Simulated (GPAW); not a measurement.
# 1T-IrSe2 monolayer in an electric field, part 2 of 2

Wanted: the out-of-plane polarisability of 1T-IrSe2 monolayer.

GPAW 26.7.0; GPAW, PAW setups; layer in a repeated cell with vacuum, relaxation of atoms and in-plane cell (the session's first sound run).

So far. Step 8 (In a field): The dipole is now 0.0328 e Å, against -1.4e-4 in the run without a field.

## Step 9: In a field

File run.py:

```python
import json
import numpy as np
from ase import Atoms
from gpaw import GPAW, PW
from gpaw.external import ConstantElectricField

slab = Atoms(
    ['Se', 'Ir', 'Se'],
    positions=[
        [1.85591, 1.07151, 8.00000],
        [0.00000, 0.00000, 9.29964],
        [-0.00000, 2.14303, 10.59927]],
    cell=[[3.71183, -0.0, 0.0], [-1.85591, 3.21454, 0.0], [0.0, 0.0, 18.5993]],
    pbc=[True, True, False])

slab.calc = GPAW(mode=PW(400), xc='PBE', kpts={'size': (9, 9, 1), 'gamma': True},
                 occupations={'name': 'fermi-dirac', 'width': 0.05}, nbands='160%',
                 convergence={'density': 1e-05}, maxiter=200,
                 poissonsolver={'dipolelayer': 'xy'},
                 external=ConstantElectricField(0.2, [0, 0, 1]),
                 symmetry={'tolerance': 1e-3}, txt='slab.txt')
result = {}
energy = slab.get_potential_energy()
fermi = slab.calc.get_fermi_level()
v = slab.calc.get_electrostatic_potential().mean((0, 1)) - fermi
n = slab.calc.get_pseudo_density().mean((0, 1))
L = slab.cell[2, 2]
z = np.arange(len(v)) * L / len(v)
low, high = slab.positions[:, 2].min(), slab.positions[:, 2].max()
below, above = np.interp([low - 5.8, high + 5.8], z, v)
slopes = [np.interp(x, z, np.gradient(v, z)) for x in (low - 5.8, high + 5.8)]
eps = np.array([[slab.calc.get_eigenvalues(k, s) for k in range(len(slab.calc.get_ibz_k_points()))]
                for s in range(slab.calc.get_number_of_spins())]) - fermi
top, bottom = eps[eps < 0].max(), eps[eps > 0].min()
dipole = slab.get_dipole_moment()[2]
print(f'energy {energy:.4f} eV, Fermi level {fermi:.4f} eV, dipole {dipole:.5f} e A')
print(f'potential 5.8 A off the faces, from the Fermi level: lower {below:.4f} eV, upper {above:.4f} eV')
print(f'slope of the potential there: lower {slopes[0]:.5f}, upper {slopes[1]:.5f} eV/A')
print(f'nearest levels on the mesh: {top:.4f} and {bottom:.4f} eV')
print('magnetic moment', round(slab.get_magnetic_moment(), 3))
result.update(energy=energy, fermi=fermi, dipole=dipole, below=below, above=above, slopes=slopes, edges=[top, bottom],
              z=z.tolist(), v=v.tolist(), n=n.tolist(), positions=slab.positions.tolist(),
              forces=slab.get_forces(apply_constraint=False).tolist(), moments=slab.get_magnetic_moments().tolist())
json.dump(result, open('result.json', 'w'))
```

Command:

```sh
$ OMP_NUM_THREADS=1 OPENBLAS_NUM_THREADS=1 python run.py
```

Elapsed: 2.5 min, on 1 thread of Intel Xeon Platinum 8259CL at 2.50GHz (Skylake/Cascade Lake), shared host; peak memory 0.27 GiB.

The electrostatic potential energy of an electron (without an applied field's), less the Fermi level, planar mean by z:

z (Å), electrostatic potential energy of an electron (without an applied field's), less the Fermi level, planar mean (eV) and a bar from the least value:
```
      0.0        5.4 #############################
      0.5        5.9 ##############################
      1.0        5.9 ##############################
      1.5        5.9 ##############################
      2.0        5.9 ##############################
      2.5        5.9 ##############################
      3.0        5.9 ##############################
      3.5        5.9 ##############################
      4.0        5.9 ##############################
      4.5        5.9 ##############################
      5.0        5.9 ##############################
      5.5        5.8 ##############################
      6.0        5.7 ##############################
      6.5        5.3 #############################
      7.0        3.5 ###########################
      7.5       -3.5 #################
      8.0      -15.2 
      8.5       -8.2 ##########
      9.0      -12.1 #####
      9.5      -13.8 ##
     10.0       -8.0 ##########
     10.5      -15.3 
     11.0       -6.8 ############
     11.5        1.9 ########################
     12.0        4.2 ############################
     12.5        4.7 ############################
     13.0        4.8 #############################
     13.5        4.9 #############################
     14.0        4.9 #############################
     14.5        4.9 #############################
     15.0        4.9 #############################
     15.5        4.9 #############################
     16.0        4.9 #############################
     16.5        4.9 #############################
     17.0        4.9 #############################
     17.5        4.9 #############################
     18.0        4.9 #############################
```

The dipole is now 0.0656 e Å, against -1.4e-4 in the run without a field.

## Step 10: In a field

run.py, as its differences from that of step 9:

```diff
@@ -19,3 +19,3 @@
                  poissonsolver={'dipolelayer': 'xy'},
-                 external=ConstantElectricField(0.2, [0, 0, 1]),
+                 external=ConstantElectricField(0.3, [0, 0, 1]),
                  symmetry={'tolerance': 1e-3}, txt='slab.txt')
```

The job ended after 2.4 min (1 thread; peak memory 0.27 GiB).

The dipole is now 0.0985 e Å, against -1.4e-4 in the run without a field.

## Step 11: The series

The members are put on one axis.

This step: induced dipole against applied field (GPAW 26.7.0).

The dipole along the normal by field:

```csv
field (V/Å),dipole along the normal (e·Å)
-0.200,-0.0656
-0.100,-0.0328
-0.050,-0.0164
0.000,-1.4e-4
0.050,0.0164
0.100,0.0328
0.200,0.0656
0.300,0.0985
```

## Step 12: A changed run

One more run, with changed settings.

This step: GPAW, PAW setups; slab in vacuum (GPAW 26.7.0).

run.py, as its differences from that of step 10:

```diff
@@ -4,3 +4,2 @@
 from gpaw import GPAW, PW
-from gpaw.external import ConstantElectricField
 
@@ -16,6 +15,5 @@
 slab.calc = GPAW(mode=PW(400), xc='PBE', kpts={'size': (9, 9, 1), 'gamma': True},
-                 occupations={'name': 'fermi-dirac', 'width': 0.05}, nbands='160%',
-                 convergence={'density': 1e-05}, maxiter=200,
+                 occupations={'name': 'fermi-dirac', 'width': 0.05}, nbands='80%',
+                 convergence={'density': 1e-05}, maxiter=100,
                  poissonsolver={'dipolelayer': 'xy'},
-                 external=ConstantElectricField(0.3, [0, 0, 1]),
                  symmetry={'tolerance': 1e-3}, txt='slab.txt')
```

It took 2.1 s on 1 thread; peak memory 0.11 GiB.

The program refused the input before any cycle.

The program's message: “ValueError: Too few bands! Electrons: 27.0, bands: 80%”

The change that led to it: nbands = "80 % of the filled bands".

## Step 13: What came out

| Property | Result |
| --- | --- |
| work function, both faces | 5.38 eV |
| dipole along the normal | -1.4e-4 e Å, near the numerical noise |
| induced dipole per field | 0.328 e Å per V/Å |
| out-of-plane polarisability per area, α/(ε0 A) | 4.98 Å |

What this shows: The field induces 0.328 e Å per V/Å, a polarisable thickness α/(ε0 A) of 4.98 Å beside 2.60 Å between the outermost nuclei. A perfect conductor would give the distance between its two image planes; a dielectric of thickness t gives t(1 - 1/ε). The induced dipole is linear in the field over this range. The starting lattice was a guess from atomic radii; the relaxation moved it by 4 %. The cell holds an odd number of electrons, so without spin polarisation it must come out metallic and without a moment, whatever its true state. The layer's cell and atoms come from the relaxation; spin-orbit coupling and temperature are left out.

[Logs are printed without paths, hosts, clocks, repeated set-up lines and the standing remarks that a program may print on its own settings, such as how far it seeks lower states.]

[Hosts, paths, dates, database ids (printed as entryN), source tags and the programs' standing remarks are cut or masked in the printed files.]
